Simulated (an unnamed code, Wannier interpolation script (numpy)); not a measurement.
## 1T RuF2 monolayer: intrinsic spin Hall effect

How well does 1T RuF2 monolayer turn a charge current into a spin current?

Calculated with the unnamed code; PBE with U = 1 eV on Ru, plane waves, spinors with spin–orbit coupling; Wannier interpolation.

## Step 1: The starting structure

The cell holds 3 atoms: 1 Ru and 2 F. Cell: a = 2.785 Å, b = 2.785 Å, c = 15.340 Å, α = 90.0°, β = 90.0°, γ = 120.0°. own sheet built from covalent radii, 13 A of vacuum; start for a relaxation. Vacuum lies along c.

 

## Step 2: Coarse relaxation

The built sheet is only a guess, so atoms and in-plane cell are relaxed first, cheaply: no spin–orbit coupling and a coarse mesh. The height of the cell is held.

File input.yaml:

```yaml
crystal:
  lattice:
    - [2.78516, 0.0, 0.0]
    - [-1.39258, 2.412019, 0.0]
    - [0.0, 0.0, 15.34]
  atoms:
    - { symbol: Ru, position: [0.0, 0.0, 0.5], spin: 2.0 }
    - { symbol: F, position: [0.33333333, 0.66666667, 0.57635769] }
    - { symbol: F, position: [0.66666667, 0.33333333, 0.42364231] }
magnetization:
  spin_polarized: true
kpoints:
  mp_grid: { grid: [7, 7, 1] }
scf:
  occupations: { method: fermi_dirac, width: 0.05 }
  max_iter: 100
hamiltonian:
  xc: pbe
  hubbard: { sites: [{ species: Ru, l: d, u_eff: 1.0 }] }
relax:
  adjacent_minimum: "off"
  f_tol: 0.05
  max_steps: 40
  cell: { fix: [c, alpha, beta] }
```

Command:

```sh
dft run input.yaml --threads 4 --pin off --max-ram 10240MiB --backend cpu --events-out ev --progress --plain --runs-dir out
```

Numbers of over 12 decimals in the logs are rounded to 6 here.

The log of the run:

```text
Ru: projections on atomic orbitals take those of the free atom [Ar 3d10] 4s2 4p6 4d7 5s1, of charge +0.00 (hamiltonian.pseudopotentials.projection_atoms); the dataset's partial waves leave at most 8.1e-6 of an orbital's norm unspanned inside its sphere
[...]
F+E_penalty+E_count = -7491.97610840 eV   max|allowed force component| = 5.221e-4 eV/Å   (the final SCF, on the basis selected at the relaxed cell)
  cell:  # Å, volume = 140.6827 Å³
    - [3.254185, 0, 0]
    - [-1.627093, 2.818207, 0]
    - [0, 0, 15.34]
  atoms:
    - { symbol: Ru, position: [0, 0, 0.500000] }
    - { symbol: F, position: [0.333333, 0.666667, 0.565570] }
    - { symbol: F, position: [0.666667, 0.333333, 0.434430] }
[key lines of the parts left out:]
SCF converged after 8 iterations
Magnetization: -0.0000 μB (15.0000 up, 15.0000 down)
Free energy (F): -7491.976108 eV
Fermi energy:    -0.754492 eV
P = ⅓ Tr σ = 0.0222 GPa (0.222 kbar)
```

It took 12 s on 4 threads of Arm Neoverse V2, shared host; peak memory 0.43 GiB.

Step by step:

| step | energy less that of the first step (eV) | largest force component (eV/Å) | pressure (GPa) | volume (Å³) |
| --- | --- | --- | --- | --- |
| 1 | 0.0000 | 2.8241 | 16.10 | 103.05 |
| 2 | -0.8982 | 0.8037 | 5.74 | 113.56 |
| 3 | -1.1298 | 0.0411 | 0.69 | 123.85 |
| 4 | -1.1380 | 0.0518 | -0.42 | 127.13 |
| 5 | -1.1382 | 0.0244 | -0.34 | 127.14 |
| 6 | -1.1382 | 0.0007 | -0.28 | 127.20 |
| 7* | -1.3089 | 0.0079 | 1.63 | 127.20 |
| 8 | -1.3741 | 0.0022 | 0.76 | 134.15 |
| 9 | -1.3774 | 0.0236 | -0.03 | 140.67 |
| 10 | -1.3806 | 0.0005 | 0.04 | 139.75 |
| 11* | -1.4116 | 0.0026 | 0.14 | 139.75 |
| 12 | -1.4112 | 0.0006 | 0.02 | 140.68 |
| 13* | -1.4121 | 0.0005 | 0.02 | 140.68 |

Relaxation steps marked * repeat the geometry before them on a plane-wave basis chosen anew for their cell, so energy and pressure can jump there.

The run keeps the 12 symmetry operations that it works with, so distortions that break them were not tested.

```
cell as run  before  after   change
      a (Å)   2.785  3.254  +16.8 %
      b (Å)   2.785  3.254  +16.8 %
```

The atoms that moved most (Å, along periodic axes as changes of fractional coordinates times the final cell, across vacuum about the mean position):

```csv
atom,dx,dy,dz,length
F2,0.000,0.000,-0.165,0.165
F3,0.000,0.000,0.165,0.165
```

Final coordinates:

```
Ru F
1.0
     3.25419    0.00000    0.00000
    -1.62709    2.81821    0.00000
     0.00000    0.00000   15.34000
Ru F
1 2
Cartesian
  0.0000 0.0000 7.6700
  0.0000 1.8788 8.6759
  1.6271 0.9394 6.6641
```

## Step 3: Relaxation

A finer mesh and a tighter force limit carry the relaxation on; a new start also renews the basis for the changed cell.

input.yaml, the sections that differ from step 2:

```yaml
crystal:
  lattice:
    - [3.2541854683, 0.0, 0.0]
    - [-1.6270927341, 2.8182072842, 0.0]
    - [0.0, 0.0, 15.34]
  atoms:
    - { symbol: Ru, position: [0.0, 0.0, 0.5], spin: 2.0 }
    - { symbol: F, position: [0.3333333333, 0.6666666667, 0.5655704626] }
    - { symbol: F, position: [0.6666666667, 0.3333333333, 0.4344295374] }
kpoints:
  mp_grid: { grid: [8, 8, 1] }
relax:
  adjacent_minimum: "off"
  f_tol: 0.01
  max_steps: 60
  cell: { fix: [c, alpha, beta] }
# magnetization, scf, hamiltonian: as in step 2
```

The log of the run:

```text
[...]
Crystal: 3 atoms, lattice volume = 140.683 Å³
Basis set: ecut = 420 eV, 2799 PW (Γ), exchange–correlation on 48×48×216 points (8 copies of the dense FFT grid, shifted against one another)
Bands: 20, of which v1, the nominal top of the filled ones, is band 15 counted from 1 (14 counted from 0)
Symmetry: 12 space group operations
[...]
Occupation matrices written to <dir>
--- Relaxed structure (1 steps of the walk, 1 accepted, 1 SCFs on fresh bases) ---
[...]
cell:  # Å, volume = 140.6827 Å³
    - [3.254185, -2.8867614974718943e-11, 0.0]
    - [-1.627093, 2.818207, 0.0]
    - [0.0, 0.0, 15.34]
  atoms:
    - { symbol: Ru, position: [0.0, 0.0, 0.5] }
    - { symbol: F, position: [0.333333, 0.666667, 0.565570] }
    - { symbol: F, position: [0.666667, 0.333333, 0.434430] }
[key lines of the parts left out:]
SCF converged after 5 iterations
Magnetization: 0.0000 μB (15.0000 up, 15.0000 down)
Free energy (F): -7491.976274 eV
Fermi energy:    -0.754896 eV
P = ⅓ Tr σ = 0.0227 GPa (0.227 kbar)
```

It took 2.5 s on 4 threads; peak memory 0.43 GiB; 9 s of CPU time.

Little changed from the start: no atom moved by 0.005 Å and no cell edge by 0.1 %.

The relaxations use PAW potentials, the runs below norm-conserving ones.

## Step 4: SCF on spinors

Without spin–orbit coupling the anomalous Hall conductivity of a collinear magnet vanishes, so the run uses two-component states. It also sets the energy scale for the windows of the Wannier step. With the coupling on, the direction of the moments lowers the symmetry and decides which components may be finite. A path through the zone is solved too, as a test for the model.

Starting order: parallel moments, majority spin along (0.00, 0.00, 1.00).

File input.yaml:

```yaml
crystal:
  lattice:
    - [3.2541854683, 0.0, 0.0]
    - [-1.6270927341, 2.8182072842, 0.0]
    - [0.0, 0.0, 15.34]
  atoms:
    - { symbol: Ru, position: [0.0, 0.0, 0.5], spin: 2.0, spin_axis: [0.0, 0.0, 1.0] }
    - { symbol: F, position: [0.3333333333, 0.6666666667, 0.5655704626] }
    - { symbol: F, position: [0.6666666667, 0.3333333333, 0.4344295374] }
kpoints:
  mp_grid: { grid: [7, 7, 1] }
  band_path:
    path:
      - [0.0, 0.0, 0.0]
      - [0.5, 0.0, 0.0]
      - [0.3333333333, 0.3333333333, 0.0]
      - [0.0, 0.0, 0.0]
    npoints: 15
scf:
  occupations: { method: fermi_dirac, width: 0.05 }
  n_extra_bands: 8
  max_iter: 120
hamiltonian:
  xc: pbe
  pseudopotentials: { kind: nc_fr }
  hubbard: { sites: [{ species: Ru, l: d, u_eff: 1.0 }] }
magnetization:
  noncollinear: true
  spin_orbit: true
basis:
  ecutwfc: 910.0
output:
  write_bands: true
  eigenvalues: true
checkpoint:
  write: ck
```

The log of the run:

```text
Warning: basis.ecutwfc = 910 eV is below the records' recommended 1142.878222 eV, and the density's cutoff is lower with it unless basis.ecutrho_ratio is high enough to keep the records' density cutoff: compare with a run at a higher cutoff
[...]
Crystal: 3 atoms, lattice volume = 140.683 Å³
Basis set: ecut = 910 eV, 8691 PW (Γ)
Bands: 38, of which v1, the nominal top of the filled ones, is band 30 counted from 1 (29 counted from 0)
Symmetry: 6 space group operations + 6 with time reversal
[...]
k-points: 8 of 49 (time reversal used)
Projection manifold: j_resolved (fully-relativistic pseudo-atomic orbitals)
[...]
Starting moments: Σ|m| = 2 μB on 1 of 3 sites
[...]
SCF iter   1: F=—  HF=-4089.601660 eV  |F-HF|=—  |Δ(HF+E_count)|=         —  Δρ=7.05e-2  dr2=5.02e0  dr2_m=2.32e-1  ethr=3.10e-3  |M|=1.98e0 ∫|m|=2.00e0 μB  |m|>n=1.8e-1 m-floor=1.8e-1 τ_xc=0.0e0 mc-row=1.8e-1  β_m=0.30  ⟨swp⟩=13.8  Hψ=2077  notcnv=0
[...]
SCF iter  27: F=-4089.555110 eV  HF=-4089.555110 eV  |F-HF|=1.23e-11  |Δ(HF+E_count)|=  2.56e-10  Δρ=1.46e-7  dr2=1.87e-11  dr2_m=6.11e-12  ethr=2.23e-12  |M|=6.94e-6 ∫|m|=2.70e-5 μB  |m|>n=6.8e-3 m-floor=6.8e-3 τ_xc=5.4e-10 mc-row=6.8e-3  ⟨swp⟩=3.4  Hψ=850  notcnv=0
[...]
SCF 1 converged in 27 iterations: F = -4089.555110 eV  dr2 = 1.87e-11
NSCF: frozen V_eff on 46 k-points
SCF converged after 27 iterations
Magnetization: |M| = 0.0000 μB,  M = (-0.0000, +0.0000, +0.0000) μB
Absolute magnetization: 0.0000 μB (∫|m|)
  site 0: m = (-0.0000, +0.0000, +0.0000) μB, |m| = 0.0000 μB  (R = 0.88 Å)
  site 1: m = (-0.0000, -0.0000, +0.0000) μB, |m| = 0.0000 μB  (R = 0.88 Å)
  site 2: m = (+0.0000, +0.0000, +0.0000) μB, |m| = 0.0000 μB  (R = 0.88 Å)
Free energy (F): -4089.555110 eV
[...]
Internal energy: -4089.555110 eV  (E = F + TS)
E sigma→0 (E₀):  -4089.555110 eV
Entropy (-TS):   -0.000000 eV (-0.000 meV/atom)
Fermi energy:    -0.729737 eV
[...]
--- Hubbard shell moments (per corrected site; Tr N, ν in electrons; μ in μ_B) ---
  shell 0: Tr N=6.7659  μ_S=(-0.0000, -0.0000, +0.0000)  μ_L=(+0.0000, -0.0000, +0.0000)  μ=(+0.0000, -0.0000, +0.0000)  ν=0.1832 along (-0.000, +0.000, +1.000)
--- Band table (eV; the first three rows and the last of 8) ---
  k-point 0: bands = [... 26 lower, -2.4526, -2.4526, -1.4184, -1.4184, 0.7545, 0.7545, 0.8235, 0.8235, ... 4 higher]
  k-point 1: bands = [... 26 lower, -2.2829, -2.2829, -1.4826, -1.4826, 0.4721, 0.4721, 0.7817, 0.7817, ... 4 higher]
  k-point 2: bands = [... 26 lower, -1.9680, -1.9680, -1.6494, -1.6494, 0.0939, 0.0939, 0.7877, 0.7877, ... 4 higher]
  k-point 7: bands = [... 26 lower, -2.0139, -2.0139, -1.7803, -1.7803, 0.2535, 0.2535, 0.4525, 0.4525, ... 4 higher]
Occupation matrices written to <dir>
```

The job ended after 49 s (4 threads; peak memory 1.9 GiB).

In the SCF lines HF is the Harris–Foulkes energy and dr2 the Hartree energy of the density residual, in eV; the loop may stop once dr2 is under the threshold and the program's other checks hold. Hψ counts applications of the Hamiltonian.

This step gave:

* Fermi energy: -0.7297 eV
* gap, the smaller of mesh and path: 1.439 eV
* magnetization: 0 μB

The spin moment about the atom, smooth weight 0.5 Å wide vanishes on all atoms.

The moments are lost.

The cutoff lies under the one recommended for these potentials, to save time; total energies need not be converged at it.

## Step 5: Topological invariants

The run restarts from the converged density, follows the filled states over planes of the zone, and reads parities where the symmetry of the state allows it.

input.yaml, the sections that differ from step 4:

```yaml
kpoints:
  mp_grid: { grid: [7, 7, 1] }
checkpoint:
  read: ck
output:
  topological_invariants: true
# crystal, scf, hamiltonian, magnetization, basis: as in step 4
```

The log of the run:

```text
[...]
Crystal: 3 atoms, lattice volume = 140.683 Å³
Basis set: ecut = 910 eV, 8691 PW (Γ)
Bands: 38, of which v1, the nominal top of the filled ones, is band 30 counted from 1 (29 counted from 0)
Symmetry: 6 space group operations + 6 with time reversal
[...]
k-points: 8 of 49 (time reversal used)
[...]
the run has no time-reversal symmetry; each plane has a Chern number C
  bands 30 and 31 are separated throughout the plane, as estimated from the states at the SCF's k-points
  smallest direct gap kept (no minimum is searched for): 1.7050 eV, known to 1.5e-3 eV, at k = (0.5000, 0.5000, 0.0000) in reciprocal vectors
  plane       C
  k3 = 0      0
[key lines of the parts left out:]
Converged-ψ floor refinement (derivative, response, wavefunction or occupation consumer): ⟨swp⟩=9.4  Hψ=1153  notcnv=0
SCF converged after 2 iterations
Magnetization: |M| = 0.0000 μB,  M = (-0.0000, +0.0000, +0.0000) μB
Free energy (F): -4089.555110 eV
Fermi energy:    -0.729749 eV
```

Wall time 24 s (4 threads); peak memory 1.4 GiB; 90 s of CPU time.

Planes of the zone:

| normal | place | result |
| --- | --- | --- |
| b3 | centre | Chern number 0 |

All planes carry Chern number 0, so the filled bands give no quantised Hall current.

## Step 6: The Wannier set

The dense sums are done on a tight-binding model made from this coarse mesh. The frozen window covers the Fermi energy, where the model has to be best; the outer window reaches high to give the trial orbitals states to project on.

Trial orbitals: Ru 5s, Ru 4d, F 2s and F 2p (28 spinor functions). The windows are counted from -0.70 eV, midway between the highest filled and the lowest empty state of the run before: outer to 13.6 eV above it, frozen to 1.7 eV.

input.yaml: that of step 5 with these lines changed.

```diff
@@ -26,3 +26,20 @@
   read: ck
+  post_process_only: true
 output:
-  topological_invariants: true
+  wannier:
+    kmesh: [5, 5, 1]
+    projections:
+      - { species: Ru, l: s, shell: 5 }
+      - { species: Ru, l: d, shell: 4 }
+      - { species: F, l: s, shell: 2 }
+      - { species: F, l: p, shell: 2 }
+    seedname: w
+    disentanglement:
+      window: [-26.44, 12.93]
+      frozen_window: [-26.44, 0.96]
+      conv_tol: 1.0e-07
+      mix: 0.5
+    minimise: true
+    conv_tol: 1.0e-05
+    max_iter: 1500
+    write_tb: true
```

The log of the run:

```text
[...]
davidson cushion auto → off  (block headroom 8 ≥ Hubbard manifold empty extent 3; pin scf.eigensolver.cushion to override)
Crystal: 3 atoms, lattice volume = 140.683 Å³
Basis set: ecut = 910 eV, 8691 PW (Γ)
Bands: 38, of which v1, the nominal top of the filled ones, is band 30 counted from 1 (29 counted from 0)
Symmetry: 6 space group operations + 6 with time reversal
[...]
k-points: 8 of 49 (time reversal used)
Projection manifold: j_resolved (fully-relativistic pseudo-atomic orbitals)
[...]
SCF 1: post-processed at a frozen density
[...]
WARN: eigensolver did not converge in 6 slots of this pass, the one above among them; of largest residual over every band (k=2): 2 band(s) unlocked (lowest unlocked band 36, counted from 0; max residual 3.64e-3 eV among the unlocked bands, 3.64e-3 eV over every band); of lowest unlocked band (k=5): band 34
the Wannier pass solved 6 of the 25 points of its mesh, and has the states at the others by symmetry: states obtained by the crystal's operations at points that were solved too leave a residual of 4.53e-13 eV (read by the count's bands and the next), within 1.11e-5 eV
[...]
post-processed at a frozen density (a non-self-consistent diagonalisation pass)
Frozen density: held to its close (this run's Kohn–Sham map moves it by 0.992 times the closing residual that it is held to, a close tighter than 2.5e-8 e/Å³ being held as that figure; up to 4 times is held)
Magnetization: |M| = 0.0000 μB,  M = (-0.0000, +0.0000, +0.0000) μB
Absolute magnetization: 0.0000 μB (∫|m|)
  site 0: m = (-0.0000, +0.0000, +0.0000) μB, |m| = 0.0000 μB  (R = 0.88 Å)
  site 1: m = (-0.0000, +0.0000, +0.0000) μB, |m| = 0.0000 μB  (R = 0.88 Å)
  site 2: m = (+0.0000, -0.0000, +0.0000) μB, |m| = 0.0000 μB  (R = 0.88 Å)
Free energy (F): -4089.555110 eV
[...]
Internal energy: -4089.555110 eV  (E = F + TS)
E sigma→0 (E₀):  -4089.555110 eV
Entropy (-TS):   -0.000000 eV (-0.000 meV/atom)
Fermi energy:    -0.729737 eV
[...]
--- Hubbard shell moments (per corrected site; Tr N, ν in electrons; μ in μ_B) ---
  shell 0: Tr N=6.7659  μ_S=(-0.0000, -0.0000, +0.0000)  μ_L=(+0.0000, +0.0000, +0.0000)  μ=(+0.0000, +0.0000, +0.0000)  ν=0.1832 along (-0.000, +0.000, +1.000)
--- Band table (eV; the first three rows and the last of 8) ---
  k-point 0: bands = [... 26 lower, -2.4526, -2.4526, -1.4184, -1.4184, 0.7545, 0.7545, 0.8235, 0.8235, ... 4 higher]
  k-point 1: bands = [... 26 lower, -2.2829, -2.2829, -1.4826, -1.4826, 0.4721, 0.4721, 0.7817, 0.7817, ... 4 higher]
  k-point 2: bands = [... 26 lower, -1.9680, -1.9680, -1.6494, -1.6494, 0.0939, 0.0939, 0.7877, 0.7877, ... 4 higher]
  k-point 7: bands = [... 26 lower, -2.0139, -2.0139, -1.7803, -1.7803, 0.2535, 0.2535, 0.4525, 0.4525, ... 4 higher]
Wannier search: line search 1 of at most 1500: gauge-dependent spread (as the search counts it) 2.9633268 Å², largest recent change 1.1e0 Å² and fall left 2.7e-3 Å² against conv_tol 1.0e-5 Å², 0 stops escaped
WARN: <dir> 440 periodic images of 392 elements of H(R) lie 4.88e-4 to 1.95e-3 Å beyond their element's nearest image, near the 9.77e-4 Å window within which an element is shared among its images; whether they share it moves the interpolated H(k) by 2.7e-2 eV (Frobenius norm, root mean square over the Brillouin zone); at the model's own mesh points H(k) does not change
```

The job ended after 27 s (4 threads; peak memory 1.3 GiB).

Read from the output:

```
gauge-invariant spread      : 17.81 Å²
total spread                : 19.56 Å²
line searches of the spread : 72
subspace iterations         : 45
```

The run warns that some states missed the solver's threshold; the test on the path below shows whether that reached the model.

(Part 1 of 2 ends here.)

[Logs and program files are shortened in this print: banners, set-up blocks, solver, clock and traceback lines can be left out without a mark of their own.]

[Logs are printed without paths, hosts, clocks, repeated set-up lines and the standing remarks that a program may print on its own settings, such as how far it seeks lower states.]

[Hosts, paths, dates, database ids (printed as entryN), source tags and the programs' standing remarks are cut or masked in the printed files.]

[Where a cell is said to come from a database of computed structures, the database is the Materials Project.]

[Lattice constants of own cells that a recipe calls measured were typed without a cited source.]
